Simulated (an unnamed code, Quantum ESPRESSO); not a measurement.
# Mode couplings of TiFe in the B2 ordering in a second program, part 2 of 5

Each step names its level of theory.

So far. Step 2 (Relaxing cell and atoms): The largest force is now zero by symmetry and the largest stress component 0.0012 GPa. Step 3 (Ground state with pw.x): With these potentials, mesh and smearing the cell is at -0.051 GPa. The relaxed cell has a = 2.915 Å (conventional setting).

## Step 4: Phonons and couplings with ph.x: Methfessel–Paxton smearing of 0.2 eV

Level of this step: DFT PBEsol, scalar-relativistic, plane waves, GBRV ultrasoft pseudopotentials (Quantum ESPRESSO).

ph.x gives each mode's frequency and linewidth; λ of a mode follows from Gaussian double-delta sums over the k mesh, here at four widths.

File ph.in:

```
phonons and couplings
 &inputph
    prefix='x',
    outdir='./tmp',
    tr2_ph=1.0d-15,
    fildyn='x.dyn',
    fildvscf='dvscf',
    ldisp=.true.,
    nq1=2,
    nq2=2,
    nq3=2,
    electron_phonon='simple',
    el_ph_ngauss=0,
    el_ph_sigma=0.00734986,
    el_ph_nsigma=4,
    alpha_mix(1)=0.5,
    amass(1)=55.845,
    amass(2)=47.867,
 /
```

Launch:

```sh
OMP_NUM_THREADS=1 mpirun -n 4 ph.x -nk 4 -in ph.in > ph.x.log
```

The program printed:

```text
[banner, memory and clock lines left out]
Program PHONON v.7.5

     ./tmp/x.save/

     IMPORTANT: XC functional enforced from input :
     Exchange-correlation= PBESOL
                           (   1   4  10   8   0   0   0)
     Any further DFT definition will be discarded
     Please, verify this is what you really want

     G-vector sticks info

     Check: negative core charge=   -0.000029

     negative rho (up, down):  6.152E-04 0.000E+00
     Reading collected, re-writing distributed wavefunctions in ./tmp/

     Dynamical matrices for ( 2, 2, 2)  uniform grid of q-points
     (   4 q-points):
       N         xq(1)         xq(2)         xq(3)
       1   0.000000000   0.000000000   0.000000000
       2   0.000000000   0.000000000  -0.500000000
       3   0.000000000  -0.500000000  -0.500000000
       4  -0.500000000  -0.500000000  -0.500000000

     Number and degeneracy of irreps per q-point
       N         xq(1)         xq(2)         xq(3)   N irreps
       1   0.000000000   0.000000000   0.000000000       2
        3   3
       2   0.000000000   0.000000000  -0.500000000       4
        1   2   1   2
       3   0.000000000  -0.500000000  -0.500000000       4
        1   1   2   2
       4  -0.500000000  -0.500000000  -0.500000000       2
        3   3

     Saving dvscf to file. Distribute only q points, not irreducible representations.

     Calculation of q =    0.0000000   0.0000000   0.0000000

     phonons and couplings

     bravais-lattice index     =            1
     lattice parameter (alat)  =       5.5091  a.u.
     unit-cell volume          =     167.2002 (a.u.)^3
     number of atoms/cell      =            2
     number of atomic types    =            2
     kinetic-energy cut-off    =      52.0000  Ry
     charge density cut-off    =     416.0000  Ry
     convergence threshold     =      1.0E-15
     beta                      =       0.5000
     number of iterations used =            4
     Exchange-correlation= PBESOL
                           (   1   4  10   8   0   0   0)

     celldm(1)=    5.50908  celldm(2)=    0.00000  celldm(3)=    0.00000
     celldm(4)=    0.00000  celldm(5)=    0.00000  celldm(6)=    0.00000

     crystal axes: (cart. coord. in units of alat)
               a(1) = (  1.0000  0.0000  0.0000 )
               a(2) = (  0.0000  1.0000  0.0000 )
               a(3) = (  0.0000  0.0000  1.0000 )

     reciprocal axes: (cart. coord. in units 2 pi/alat)
               b(1) = (  1.0000  0.0000  0.0000 )
               b(2) = (  0.0000  1.0000  0.0000 )
               b(3) = (  0.0000  0.0000  1.0000 )

     Atoms inside the unit cell:

     Cartesian axes

     site n.  atom      mass           positions (alat units)
        1  Fe     55.8450   tau(    1) = (    0.00000    0.00000    0.00000  )
        2  Ti     47.8670   tau(    2) = (    0.50000    0.50000    0.50000  )

     Computing dynamical matrix for
                    q = (   0.0000000   0.0000000   0.0000000 )

     49 Sym.Ops. (with q -> -q+G )

     G cutoff =  319.8095  (  23847 G-vectors)     FFT grid: ( 36, 36, 36)
     G cutoff =  159.9048  (   8385 G-vectors)  smooth grid: ( 25, 25, 25)

     number of k points=    35  Methfessel-Paxton smearing, width (Ry)=  0.0147

     PseudoPot. # 1 for Fe read from file:
     ./pseudo/Fe.upf
     Pseudo is Ultrasoft + core correction, Zval = 16.0
     Using radial grid of  861 points,  6 beta functions with:
                l(1) =   0
                l(2) =   0
                l(3) =   1
                l(4) =   1
                l(5) =   2
                l(6) =   2
     Q(r) pseudized with  8 coefficients,  rinner =    1.000   1.000   1.000
                                                       1.000   1.000

     PseudoPot. # 2 for Ti read from file:
     ./pseudo/Ti.upf
     Pseudo is Ultrasoft + core correction, Zval = 12.0
     Using radial grid of  851 points,  6 beta functions with:
                l(1) =   0
                l(2) =   0
                l(3) =   1
                l(4) =   1
                l(5) =   2
                l(6) =   2
     Q(r) pseudized with  6 coefficients,  rinner =    1.000   1.000   1.000
                                                       1.000   1.000

     Mode symmetry, O_h (m-3m)  point group:

     Atomic displacements:
     There are    2 irreducible representations

     Representation     1      3 modes -  To be done

     Representation     2      3 modes -  To be done

     Alpha used in Ewald sum =   2.8000

     negative rho (up, down):  6.152E-04 0.000E+00

     Representation #   1 modes #   1   2   3

     Self-consistent Calculation

     Pert. #  1: Fermi energy shift (Ry) =     0.0000E+00     0.0000E+00
     Pert. #  2: Fermi energy shift (Ry) =     0.0000E+00     0.0000E+00
     Pert. #  3: Fermi energy shift (Ry) =     0.0000E+00     0.0000E+00

      thresh= 1.000E-02 alpha_mix =  0.500 |ddv_scf|^2 =  4.757E-06

     Pert. #  1: Fermi energy shift (Ry) =     0.0000E+00     0.0000E+00
     Pert. #  2: Fermi energy shift (Ry) =     0.0000E+00     0.0000E+00
     Pert. #  3: Fermi energy shift (Ry) =     0.0000E+00     0.0000E+00

      thresh= 2.181E-04 alpha_mix =  0.500 |ddv_scf|^2 =  3.316E-08

     Pert. #  1: Fermi energy shift (Ry) =     0.0000E+00     0.0000E+00
     Pert. #  2: Fermi energy shift (Ry) =     0.0000E+00     0.0000E+00
     Pert. #  3: Fermi energy shift (Ry) =     0.0000E+00     0.0000E+00

      thresh= 1.821E-05 alpha_mix =  0.500 |ddv_scf|^2 =  3.859E-09

     Pert. #  1: Fermi energy shift (Ry) =     0.0000E+00     0.0000E+00
     Pert. #  2: Fermi energy shift (Ry) =     0.0000E+00     0.0000E+00
     Pert. #  3: Fermi energy shift (Ry) =     0.0000E+00     0.0000E+00

      thresh= 6.212E-06 alpha_mix =  0.500 |ddv_scf|^2 =  1.155E-10

     Pert. #  1: Fermi energy shift (Ry) =     0.0000E+00     0.0000E+00
     Pert. #  2: Fermi energy shift (Ry) =     0.0000E+00     0.0000E+00
     Pert. #  3: Fermi energy shift (Ry) =     0.0000E+00     0.0000E+00

      thresh= 1.075E-06 alpha_mix =  0.500 |ddv_scf|^2 =  1.510E-12

     Pert. #  1: Fermi energy shift (Ry) =     0.0000E+00     0.0000E+00
[...]
thresh= 1.229E-07 alpha_mix =  0.500 |ddv_scf|^2 =  3.931E-15

[...]
thresh= 6.270E-09 alpha_mix =  0.500 |ddv_scf|^2 =  6.464E-16

     End of self-consistent calculation

     Convergence has been achieved

     Representation #   2 modes #   4   5   6

     Self-consistent Calculation

[...]
thresh= 1.000E-02 alpha_mix =  0.500 |ddv_scf|^2 =  1.366E-05

[...]
thresh= 3.696E-04 alpha_mix =  0.500 |ddv_scf|^2 =  2.993E-07

[...]
k = 0.2500 0.2500 0.2500 (  1060 PWs)   bands (ev):

[...]
k = 0.2500 0.2500 0.3750 (  1050 PWs)   bands (ev):

[...]
k = 0.2500 0.2500-0.5000 (  1062 PWs)   bands (ev):

[...]
k = 0.2500 0.3750 0.3750 (  1055 PWs)   bands (ev):

[...]
k =-0.2500-0.1250-0.1250 (  1061 PWs)   bands (ev):

[...]
k = 0.2500 0.3750-0.5000 (  1056 PWs)   bands (ev):

[...]
k =-0.2500-0.1250-1.0000 (  1055 PWs)   bands (ev):

[...]
k = 0.2500-0.5000-0.5000 (  1036 PWs)   bands (ev):

[...]
k =-0.2500-1.0000-1.0000 (  1049 PWs)   bands (ev):

[...]
k = 0.3750 0.3750 0.3750 (  1046 PWs)   bands (ev):

[...]
k =-0.1250-0.1250-0.1250 (  1060 PWs)   bands (ev):

[...]
k = 0.3750 0.3750-0.5000 (  1054 PWs)   bands (ev):

[...]
k =-0.1250-0.1250-1.0000 (  1057 PWs)   bands (ev):

[...]
k = 0.3750-0.5000-0.5000 (  1064 PWs)   bands (ev):

[...]
k =-0.1250-1.0000-1.0000 (  1041 PWs)   bands (ev):

[...]
10.7104  14.1877  14.2024  16.9375  16.9375  17.0343  19.1452  19.4286
    20.9344  20.9344  21.3110  26.6067  28.6981  28.6981  34.5930  35.4733

          k =-0.5000-0.5000-0.5000 (  1064 PWs)   bands (ev):

   -68.5891 -38.3893 -34.8394 -34.8394 -34.8394 -15.0045 -15.0045 -15.0045
    15.8039  15.8039  15.8039  15.9916  15.9916  15.9916  18.1030  18.1030
    21.7288  21.7288  26.7238  27.5345  27.5345  27.5345  28.8818  28.8818

          k =-1.0000-1.0000-1.0000 (  1021 PWs)   bands (ev):

   -68.6009 -38.5150 -34.7982 -34.7982 -34.7982 -14.7035 -14.7035 -14.7035
    10.3778  14.0276  14.0276  16.9610  16.9610  16.9610  19.3536  19.3536
    21.4069  21.4069  21.4069  27.9051  27.9051  27.9051  34.7890  34.7890

     the Fermi energy is    18.0774 ev

     Writing config to output data dir ./tmp/_ph0/x.q_4/x.save/ :
     XML data file

     phonons and couplings

     bravais-lattice index     =            1
     lattice parameter (alat)  =       5.5091  a.u.
     unit-cell volume          =     167.2002 (a.u.)^3
     number of atoms/cell      =            2
     number of atomic types    =            2
     kinetic-energy cut-off    =      52.0000  Ry
     charge density cut-off    =     416.0000  Ry
     convergence threshold     =      1.0E-15
     beta                      =       0.5000
     number of iterations used =            4
     Exchange-correlation= PBESOL
                           (   1   4  10   8   0   0   0)

     celldm(1)=    5.50908  celldm(2)=    0.00000  celldm(3)=    0.00000
     celldm(4)=    0.00000  celldm(5)=    0.00000  celldm(6)=    0.00000

     crystal axes: (cart. coord. in units of alat)
               a(1) = (  1.0000  0.0000  0.0000 )
               a(2) = (  0.0000  1.0000  0.0000 )
               a(3) = (  0.0000  0.0000  1.0000 )

     reciprocal axes: (cart. coord. in units 2 pi/alat)
               b(1) = (  1.0000  0.0000  0.0000 )
               b(2) = (  0.0000  1.0000  0.0000 )
               b(3) = (  0.0000  0.0000  1.0000 )

     Atoms inside the unit cell:

     Cartesian axes

     site n.  atom      mass           positions (alat units)
        1  Fe     55.8450   tau(    1) = (    0.00000    0.00000    0.00000  )
        2  Ti     47.8670   tau(    2) = (    0.50000    0.50000    0.50000  )

     Computing dynamical matrix for
                    q = (  -0.5000000  -0.5000000  -0.5000000 )

     49 Sym.Ops. (with q -> -q+G )

     G cutoff =  319.8095  (  23847 G-vectors)     FFT grid: ( 36, 36, 36)
     G cutoff =  159.9048  (   8385 G-vectors)  smooth grid: ( 25, 25, 25)

     number of k points=    70  Methfessel-Paxton smearing, width (Ry)=  0.0147

     PseudoPot. # 1 for Fe read from file:
     ./pseudo/Fe.upf
     Pseudo is Ultrasoft + core correction, Zval = 16.0
     Using radial grid of  861 points,  6 beta functions with:
[...]
l(5) =   2
                l(6) =   2
     Q(r) pseudized with  8 coefficients,  rinner =    1.000   1.000   1.000
                                                       1.000   1.000

     PseudoPot. # 2 for Ti read from file:
     ./pseudo/Ti.upf
     Pseudo is Ultrasoft + core correction, Zval = 12.0
     Using radial grid of  851 points,  6 beta functions with:
                l(1) =   0
                l(2) =   0
                l(3) =   1
                l(4) =   1
                l(5) =   2
                l(6) =   2
     Q(r) pseudized with  6 coefficients,  rinner =    1.000   1.000   1.000
                                                       1.000   1.000

     Mode symmetry, O_h (m-3m)  point group:

     Atomic displacements:
     There are    2 irreducible representations

     Representation     1      3 modes -  To be done

     Representation     2      3 modes -  To be done

     Alpha used in Ewald sum =   2.8000

     negative rho (up, down):  6.152E-04 0.000E+00

     Representation #   1 modes #   1   2   3

     Self-consistent Calculation

[...]
End of self-consistent calculation

     Convergence has been achieved

     Representation #   2 modes #   4   5   6

     Self-consistent Calculation

      thresh= 1.000E-02 alpha_mix =  0.500 |ddv_scf|^2 =  2.876E-05

      thresh= 5.363E-04 alpha_mix =  0.500 |ddv_scf|^2 =  4.973E-07

      thresh= 7.052E-05 alpha_mix =  0.500 |ddv_scf|^2 =  3.094E-08

      thresh= 1.759E-05 alpha_mix =  0.500 |ddv_scf|^2 =  2.334E-10

      thresh= 1.528E-06 alpha_mix =  0.500 |ddv_scf|^2 =  9.434E-13

      thresh= 9.713E-08 alpha_mix =  0.500 |ddv_scf|^2 =  1.177E-13

      thresh= 3.430E-08 alpha_mix =  0.500 |ddv_scf|^2 =  1.910E-15

      thresh= 4.370E-09 alpha_mix =  0.500 |ddv_scf|^2 =  4.068E-18

     End of self-consistent calculation

     Convergence has been achieved

     Number of q in the star =    1
     List of q in the star:
          1  -0.500000000  -0.500000000  -0.500000000

     Diagonalizing the dynamical matrix

     q = (   -0.500000000  -0.500000000  -0.500000000 )

 **************************************************************************
     freq (    1) =       7.941154 [THz] =     264.888396 [cm-1]
     freq (    2) =       7.941154 [THz] =     264.888396 [cm-1]
     freq (    3) =       7.941154 [THz] =     264.888396 [cm-1]
     freq (    4) =       8.958064 [THz] =     298.808859 [cm-1]
     freq (    5) =       8.958064 [THz] =     298.808859 [cm-1]
     freq (    6) =       8.958064 [THz] =     298.808859 [cm-1]
 **************************************************************************

     Mode symmetry, O_h (m-3m)  point group:

     freq (   1-   3) =        264.9  [cm-1]   --> T_1u G_15  G_4-
     freq (   4-   6) =        298.8  [cm-1]   --> T_2g G_25' G_5+

     Gaussian Broadening:   0.007 Ry, ngauss=   0
     DOS =  4.483190 states/spin/Ry/Unit Cell at Ef= 18.063215 eV
     double delta at Ef =  4.179930
[...]
Gaussian Broadening:   0.015 Ry, ngauss=   0
     DOS =  5.251703 states/spin/Ry/Unit Cell at Ef= 18.035079 eV
     double delta at Ef = 99.089747
[...]
Gaussian Broadening:   0.022 Ry, ngauss=   0
     DOS =  5.670864 states/spin/Ry/Unit Cell at Ef= 17.994782 eV
     double delta at Ef =134.447690
[...]
lambda(    5)=  0.0394   gamma=   17.14 GHz
     lambda(    6)=  0.0394   gamma=   17.14 GHz

     Gaussian Broadening:   0.029 Ry, ngauss=   0
     DOS =  5.911665 states/spin/Ry/Unit Cell at Ef= 17.947358 eV
     double delta at Ef =135.517697
     lambda(    1)=  0.0616   gamma=   21.94 GHz
     lambda(    2)=  0.0616   gamma=   21.94 GHz
     lambda(    3)=  0.0616   gamma=   21.94 GHz
     lambda(    4)=  0.0325   gamma=   14.73 GHz
     lambda(    5)=  0.0325   gamma=   14.73 GHz
     lambda(    6)=  0.0325   gamma=   14.73 GHz
```

This step gave:

| Property | Result |
| --- | --- |
| highest frequency, solved or plainly interpolated | 388.9 cm⁻¹ |
| omega log against width | 32.98, 26.94, 25.93, 25.72 meV, at widths 0.1 to 0.4 eV |

As ph.x prints them, no sum rule imposed; at the zone centre the sum is no linewidth. Double-delta sums:

```
  q1    q2    q3  star  mode  omega (meV)  lambda_q, sigma 0.1 eV  lambda_q, sigma 0.2 eV  lambda_q, sigma 0.3 eV  lambda_q, sigma 0.4 eV  half width at sigma 0.2 (meV)
   0     0     0     1     1       -1.942                       0                       0                       0                       0                        8.27e-5
   0     0     0     1     2       -1.942                       0                       0                       0                       0                        8.27e-5
   0     0     0     1     3       -1.942                       0                       0                       0                       0                        8.27e-5
   0     0     0     1     4        31.62                       0                  0.0028                  0.0108                  0.0171                       0.003391
   0     0     0     1     5        31.62                       0                  0.0028                  0.0108                  0.0171                       0.003391
   0     0     0     1     6        31.62                       0                  0.0028                  0.0108                  0.0171                       0.003391
   0     0  -0.5     3     1        19.02                 4.00e-4                  0.0552                  0.0875                  0.0861                        0.02419
   0     0  -0.5     3     2        19.02                 4.00e-4                  0.0552                  0.0875                  0.0861                        0.02419
   0     0  -0.5     3     3        25.81                  0.0927                   0.072                  0.0641                  0.0625                        0.05819
   0     0  -0.5     3     4        25.81                  0.0927                   0.072                  0.0641                  0.0625                        0.05819
   0     0  -0.5     3     5        33.35                  0.0019                  0.0119                  0.0129                  0.0113                        0.01609
   0     0  -0.5     3     6        48.22                  0.2544                   0.059                  0.0352                   0.029                         0.1665
   0  -0.5  -0.5     3     1        22.15                       0                  0.0092                  0.0223                  0.0335                         0.0055
   0  -0.5  -0.5     3     2        25.73                  0.2059                  0.3354                  0.2625                  0.2077                         0.2693
   0  -0.5  -0.5     3     3        29.92                   0.001                  0.0097                  0.0129                  0.0146                         0.0105
   0  -0.5  -0.5     3     4        29.92                   0.001                  0.0097                  0.0129                  0.0146                         0.0105
   0  -0.5  -0.5     3     5        38.91                 8.00e-4                  0.0039                  0.0037                  0.0049                       0.007155
   0  -0.5  -0.5     3     6        38.91                 8.00e-4                  0.0039                  0.0037                  0.0049                       0.007155
-0.5  -0.5  -0.5     1     1        32.84                 3.00e-4                   0.041                  0.0614                  0.0616                        0.05364
-0.5  -0.5  -0.5     1     2        32.84                 3.00e-4                   0.041                  0.0614                  0.0616                        0.05364
-0.5  -0.5  -0.5     1     3        32.84                 3.00e-4                   0.041                  0.0614                  0.0616                        0.05364
-0.5  -0.5  -0.5     1     4        37.05                  0.0028                  0.0373                  0.0394                  0.0325                        0.06208
-0.5  -0.5  -0.5     1     5        37.05                  0.0028                  0.0373                  0.0394                  0.0325                        0.06208
-0.5  -0.5  -0.5     1     6        37.05                  0.0028                  0.0373                  0.0394                  0.0325                        0.06208
```

Mean over the q mesh without its centre; few wavevectors enter, so none of the widths can be taken as converged. The coupling constant λ, lambda by Gaussian width:

```csv
Gaussian width (eV),"coupling constant λ, lambda"
0.100,0.281
0.200,0.332
0.300,0.33
0.400,0.305
```

λ runs from 0.281 at 0.1 eV to 0.305 at 0.4 eV.

[end of part 2 of 5]

[Logs are printed without paths, hosts, clocks, repeated set-up lines and the standing remarks that a program may print on its own settings, such as how far it seeks lower states.]

[Hosts, paths, dates, database ids (printed as entryN), source tags and the programs' standing remarks are cut or masked in the printed files.]
